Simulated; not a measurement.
# Gaps and forces of random alloy of the zinc-blende GaP-GaAs line, x = 0.375 (64 atoms) up the ladder of functionals, part 3 of 3

Wanted: a ladder of functionals for random alloy of the zinc-blende GaP-GaAs line, x = 0.375 (64 atoms) at one geometry.

Kohn-Sham DFT, PBE, PAW (set soft_2), plane waves.

The cell: 32 Ga, 20 P and 12 As. The host structure and its lattice constant were typed by rule, without a check against the phase diagram. Only the Γ point is sampled, in a cell whose shortest periodic width is 11 Å.

So far. Step 7 (Functional PBEsol): Forces differ from the reference by 18 meV/Å r.m.s., 5.1 % of their size; the pressure by -2.9 GPa and the gap by -0.080 eV. Step 8 (Functional B3LYP): Forces differ from the reference by 15 meV/Å r.m.s., 4.4 % of their size; the pressure by +0.88 GPa and the gap by +1.2 eV. It took 4.4 min and 25 cycles; the reference's time can't be set against it, since the two runs asked for unlike analyses.

## Step 10: What the reference run shows

The comparisons rest on this run, so its electronic structure is set out here.

Length of the force by element:

| element | coordination | atoms | mean length of the force (eV/Å) | spread | least | most |
| --- | --- | --- | --- | --- | --- | --- |
| As | all | 12 | 0.513 | 0.245 | 0.202 | 1.07 |
| Ga | all | 32 | 0.678 | 0.285 | 0.130 | 1.26 |
| P | all | 20 | 0.352 | 0.135 | 0.154 | 0.596 |

Löwdin charges by element (they lack the spilled electrons, 0.022 e an atom on average):

| element | coordination | atoms | mean charge (e) | spread | least | most |
| --- | --- | --- | --- | --- | --- | --- |
| As | all | 12 | -0.028 | 0.0028 | -0.0329 | -0.0235 |
| Ga | all | 32 | 0.0812 | 0.0024 | 0.0773 | 0.0872 |
| P | all | 20 | -0.0426 | 0.0043 | -0.0511 | -0.0351 |

Density of states as counts of states in windows of 1 eV (from the Fermi level), total and the larger projections:

| from (eV) | to (eV) | total | P p | Ga p | As p | Ga s | P s |
| --- | --- | --- | --- | --- | --- | --- | --- |
| -10 | -9 | 17.9 | 0.0 | 5.1 | 0.0 | 0.3 | 9.3 |
| -9 | -7 | 0.0 | 0.0 | 0.0 | 0.0 | 0.0 | 0.0 |
| -7 | -6 | 26.0 | 6.7 | 1.7 | 4.6 | 12.5 | 0.2 |
| -6 | -5 | 24.0 | 6.1 | 2.5 | 3.8 | 8.3 | 2.0 |
| -5 | -4 | 0.3 | 0.1 | 0.0 | 0.0 | 0.1 | 0.0 |
| -4 | -3 | 59.7 | 21.1 | 17.9 | 12.4 | 4.8 | 1.8 |
| -3 | -2 | 12.0 | 5.2 | 4.0 | 2.7 | 0.0 | 0.0 |
| -2 | -1 | 62.7 | 29.3 | 16.7 | 15.9 | 0.0 | 0.0 |
| -1 | 0 | 5.9 | 2.9 | 0.8 | 2.0 | 0.0 | 0.0 |
| 0 | 1 | 3.1 | 0.8 | 0.2 | 0.5 | 0.9 | 0.5 |
| 1 | 2 | 22.6 | 2.6 | 6.5 | 1.4 | 5.8 | 2.6 |
| 2 | 3 | 33.0 | 5.2 | 11.9 | 2.8 | 7.7 | 1.9 |
| 3 | 4 | 18.8 | 2.4 | 8.3 | 1.3 | 1.7 | 1.6 |
| 4 | 5 | 40.0 | 8.9 | 14.9 | 5.0 | 4.4 | 0.0 |

The curve was stored every 0.100 eV, coarse against its broadening of 0.08 eV, so these counts are rough.

With fixed occupations the program's Fermi level is the highest filled level.

Between -26 and -10 eV lie 366 more states.

The stored curve holds about 576 of the 696 electrons; the rest, give or take the few that broadening carries across the Fermi level, lie in deeper levels below its range.

The levels nearest the highest filled one (over half full), pooled over k-points and spins:

| level less the highest filled one (eV) | occupation |
| --- | --- |
| -1.07 | 2 |
| -1.04 | 2 |
| -1.01 | 2 |
| -0.0406 | 2 |
| -0.034 | 2 |
| 0 | 2 |
| 0.965 | 0 |
| 1.23 | 0 |
| 1.24 | 0 |
| 1.26 | 0 |
| 1.27 | 0 |
| 1.57 | 0 |

Valence density in the ac plane at fractional y = 0.122, with atoms of P and As within 0.2 Å of it. It is the smooth field of the valence electrons, not physical close to the nuclei.

Ten steps, logarithmic in the rise over the least value, from '0' (0 e/Å³) to '9' (25 e/Å³), each cell a mean:
```
00000000011121110000000001112111
00000000113564210000000011355421
00000000125897410000000012589731
00000000124786310000000012488631
00000000112343210000000011234321
00000000011111100000000001111110
01112111000000000112221100000000
11222221000000001135652100000000
12211221000000001258984100000000
12221221000000001247863100000000
11222211000000000123332100000000
01111100000000000011111000000000
00000000011121110000000001112111
00000000113554210000000011356421
00000000125897310000000012589731
00000000125886310000000012478631
00000000112343210000000011234321
00000000011111100000000001111110
01111111000000000111211100000000
11222221000000001122222100000000
12211221000000001221022100000000
12221221000000001222122100000000
11222211000000000122221100000000
01111110000000000011111000000000
```
Columns run along a (11.2 Å), rows up along c (11.2 Å). Atoms in or near the plane, at fractional coordinates: P at (0.12, 0.12), As at (0.37, 0.37), P at (0.12, 0.63), As at (0.38, 0.87), P at (0.63, 0.13), As at (0.88, 0.37), As at (0.63, 0.63), As at (0.87, 0.87).

Electrostatic potential energy in the ac plane at fractional y = 0.122, with atoms of P and As within 0.2 Å of it. With pseudopotentials it is smooth inside the atoms' cores, unlike the true potential.

Values in eV, 13 rows by 16 columns, each cell a mean:
```
  9  10  10  10   7  -1  -2   5   9  10  10   9   7  -1  -2   5
 10  11  11  10   3   1   7  -2   9  10  10  10   2   2   7  -2
  9  10  10   9   7  -1  -2   4   9  10  10   9   6  -2  -2   5
  8   3   2   7   9   9  10   9   8   3   0   6   8   9  10   9
  4 -27 -31  -2  10  11  11  10   4  -1   5  -3   9  10  11  10
  7 -13 -17   4  10  10  10  10   6  -3  -2   2   9  10  10  10
  8   9   9   9   9   7   6   8   8   9   9   9   8   7   6   8
  9  10  11  10   4  -2   0   1   9  10  11  10   5  -3   0   0
  9  10  10  10   4  -2   1   0  10  11  11  10   4  -2   1   0
  9   9   9   9   8   6   5   8   9   9   9   9   8   6   5   8
  7 -11 -14   5  10  10  10  10   7 -13 -18   2   9  10  10  10
  4 -28 -31  -2  10  11  11  10   5 -25 -31  -3  10  11  11  10
  8   2   0   8   9  10  10   9   8   4   2   8   9  10  10   9
```
Columns run along a (11.2 Å; values clipped at the 3rd and 97th percentile), rows up along c (11.2 Å). Atoms in or near the plane, at fractional coordinates: P at (0.12, 0.12), As at (0.37, 0.37), P at (0.12, 0.63), As at (0.38, 0.87), P at (0.63, 0.13), As at (0.88, 0.37), As at (0.63, 0.63), As at (0.87, 0.87).

Mean Löwdin charges: As -0.03, Ga +0.08, P -0.04 e. Charges this small depend on the projection, at times even in sign.

## Step 11: Structure statistics

Bonds and neighbours are counted at the geometry of the runs.

Density 4.43 g/cm³, 21.95 Å³ an atom.

g(r), total and by pair (bins of 0.2 Å):

| r (Å) | total | Ga-Ga | Ga-P | Ga-As | P-P | P-As | As-As |
| --- | --- | --- | --- | --- | --- | --- | --- |
| 2.30 | 0.97 | 0.00 | 2.02 | 1.82 | 0.00 | 0.00 | 0.00 |
| 2.50 | 4.97 | 0.00 | 9.85 | 10.05 | 0.00 | 0.00 | 0.00 |
| 2.70 | 0.00 | 0.00 | 0.00 | 0.00 | 0.00 | 0.00 | 0.00 |
| 2.90 | 0.00 | 0.00 | 0.00 | 0.00 | 0.00 | 0.00 | 0.00 |
| 3.10 | 0.00 | 0.00 | 0.00 | 0.00 | 0.00 | 0.00 | 0.00 |
| 3.30 | 0.00 | 0.00 | 0.00 | 0.00 | 0.00 | 0.00 | 0.00 |
| 3.50 | 0.00 | 0.00 | 0.00 | 0.00 | 0.00 | 0.00 | 0.00 |
| 3.70 | 0.00 | 0.00 | 0.00 | 0.00 | 0.00 | 0.00 | 0.00 |
| 3.90 | 6.24 | 12.62 | 0.00 | 0.00 | 11.84 | 13.25 | 11.48 |
| 4.10 | 0.42 | 0.74 | 0.00 | 0.00 | 1.03 | 1.00 | 0.48 |
| 4.30 | 0.00 | 0.00 | 0.00 | 0.00 | 0.00 | 0.00 | 0.00 |
| 4.50 | 0.21 | 0.00 | 0.38 | 0.49 | 0.00 | 0.00 | 0.00 |
| 4.70 | 4.65 | 0.00 | 9.35 | 9.23 | 0.00 | 0.00 | 0.00 |
| 4.90 | 0.00 | 0.00 | 0.00 | 0.00 | 0.00 | 0.00 | 0.00 |
| 5.10 | 0.00 | 0.00 | 0.00 | 0.00 | 0.00 | 0.00 | 0.00 |
| 5.30 | 0.00 | 0.00 | 0.00 | 0.00 | 0.00 | 0.00 | 0.00 |
| 5.50 | 0.84 | 1.69 | 0.00 | 0.00 | 1.72 | 1.65 | 1.75 |
| 5.70 | 0.82 | 1.66 | 0.00 | 0.00 | 1.68 | 1.61 | 1.72 |
| 5.90 | 0.00 | 0.00 | 0.00 | 0.00 | 0.00 | 0.00 | 0.00 |
| 6.10 | 2.81 | 0.00 | 5.63 | 5.63 | 0.00 | 0.00 | 0.00 |
| 6.30 | 0.00 | 0.00 | 0.00 | 0.00 | 0.00 | 0.00 | 0.00 |
| 6.50 | 0.00 | 0.00 | 0.00 | 0.00 | 0.00 | 0.00 | 0.00 |
| 6.70 | 0.05 | 0.07 | 0.00 | 0.00 | 0.18 | 0.05 | 0.17 |
| 6.90 | 4.41 | 8.83 | 0.00 | 0.00 | 8.37 | 9.44 | 7.72 |
| 7.10 | 0.00 | 0.00 | 0.00 | 0.00 | 0.00 | 0.00 | 0.00 |
| 7.30 | 2.64 | 0.00 | 5.29 | 5.28 | 0.00 | 0.00 | 0.00 |
| 7.50 | 0.00 | 0.00 | 0.00 | 0.00 | 0.00 | 0.00 | 0.00 |
| 7.70 | 0.00 | 0.00 | 0.00 | 0.00 | 0.00 | 0.00 | 0.00 |

Bonds by pair of elements; cutoffs follow the first minimum of g(r), held within bounds set by covalent radii, and pairs that aren't listed don't count as bonded:

| pair A-B | cutoff (Å) | bonds | mean length (Å) | spread (Å) | shortest (Å) | B about A | A about B |
| --- | --- | --- | --- | --- | --- | --- | --- |
| Ga-P | 2.88 | 80 | 2.42 | 0.025 | 2.38 | 2.5 | 4 |
| Ga-As | 2.88 | 48 | 2.42 | 0.029 | 2.33 | 1.5 | 4 |

How many atoms have how many bonded neighbours:

| element | mean | 4 |
| --- | --- | --- |
| As | 4 | 12 |
| Ga | 4 | 32 |
| P | 4 | 20 |

Rings of the network by King's shortest-path rule, up to 12 atoms, one path for each pair of neighbours; H, halogens, alkali and alkaline-earth atoms are left out, and the last column divides by all other atoms, bonded or not:

| ring size (atoms) | rings | per network atom |
| --- | --- | --- |
| 6 | 126 | 1.97 |

First main peaks of g(r), for some of the pairs, lie near 3.96 Å (Ga-Ga), 2.42 Å (Ga-P), 2.43 Å (Ga-As), 3.96 Å (P-P), 3.96 Å (P-As) and 3.95 Å (As-As). Counting bonds as in the table, all As atoms have 4, all Ga atoms have 4 and all P atoms have 4 bonded neighbours. All rings counted have 6 atoms.

A closer look about Ga23, which bears the longest force: 10 atoms, nearest first, numbered in the order of the input, with positions taken from that point.

| atom | x | y | z | distance (Å) | bonds | Löwdin charge (e) | Fx | Fy | Fz (eV/Å) |
| --- | --- | --- | --- | --- | --- | --- | --- | --- | --- |
| Ga23 | 0.00 | 0.00 | 0.00 | 0.00 | 4 | 0.08 | -0.87 | -0.23 | -0.89 |
| As24 | 1.35 | 1.34 | 1.35 | 2.33 | 4 | -0.03 | 0.66 | 0.58 | 0.61 |
| As30 | 1.38 | -1.43 | -1.42 | 2.44 | 4 | -0.03 | -0.24 | -0.01 | -0.14 |
| As18 | -1.43 | -1.45 | 1.35 | 2.44 | 4 | -0.03 | 0.01 | 0.51 | 0.08 |
| P28 | -1.43 | 1.37 | -1.44 | 2.45 | 4 | -0.04 | 0.16 | -0.22 | 0.00 |
| Ga5 | -0.03 | 2.76 | 2.78 | 3.92 | 4 | 0.08 | -0.83 | 0.06 | -0.45 |
| Ga33 | 2.77 | 2.77 | -0.06 | 3.92 | 4 | 0.08 | 0.31 | 0.31 | 0.62 |
| Ga1 | -2.79 | 2.76 | -0.05 | 3.92 | 4 | 0.08 | -0.14 | -0.13 | 0.25 |
| Ga51 | 2.77 | -0.08 | 2.78 | 3.92 | 4 | 0.08 | 0.93 | 0.57 | -0.22 |
| Ga21 | -0.04 | -2.81 | 2.77 | 3.94 | 4 | 0.08 | 0.65 | -0.42 | -0.57 |

The column of bonds counts only the pairs Ga-P within 2.88 Å, Ga-As within 2.88 Å; other neighbours, such as metal atoms beside each other in a compound, aren't counted, and periodic images can show an atom twice.

## Step 12: Results

- free energy per atom: -3038.4802 eV/atom
- density: 4.432 g/cm³
- pressure: 0.2294 GPa
- r.m.s. force component: 0.3538 eV/Å
- gap (highest filled to lowest empty level): 0.9645 eV
- wall time of the 7 DFT runs: 15 min

In words: In order of size, the gap is 0.735 eV (LDA), 0.885 eV (PBEsol), 0.965 eV (PBE), 1.47 eV (r2SCAN), 1.93 eV (HSE06), 2.12 eV (B3LYP) and 2.61 eV (PBE0). Among the changes of functional, dispersion, potentials or spin set against this reference, functional LDA moves the forces most, by 34 meV/Å r.m.s. (9.5 %). The gap changes by +0.97 eV with HSE06.

Filled and empty levels are parted by 0.965 eV at Γ alone; the mesh holds the band edges only if they fold onto it, so the gap at this level can be narrower or closed, while semilocal functionals tend to narrow gaps against experiment. Counting bonds as in the table, all As atoms have 4, all Ga atoms have 4 and all P atoms have 4 bonded neighbours.

Caveats: The geometry was built by rule, was displaced at random and isn't relaxed at this level: its force components are 0.35 eV/Å r.m.s.

Wall times in the study that this comes from, which may hold more runs than are used here (SCF and DOS, Ga8As3P5, 64 atoms, k-mesh 1×1×1), all on 4 threads of Intel Xeon Platinum 8581C at 2.10GHz (Emerald Rapids), shared host:

| level | cutoff | wall time |
| --- | --- | --- |
| PBE | 420 eV | 15 s |
| HSE06 | 420 eV | 4.5 min |
| r2SCAN | 500 eV | 36 s |
| LDA | 420 eV | 14 s |
| PBE0 | 420 eV | 4.7 min |
| PBEsol | 420 eV | 14 s |
| B3LYP | 420 eV | 4.4 min |

[Logs are printed without paths, hosts, clocks, repeated set-up lines and the standing remarks that a program may print on its own settings, such as how far it seeks lower states.]

[Hosts, paths, dates, database ids (printed as entryN), source tags and the programs' standing remarks are cut or masked in the printed files.]
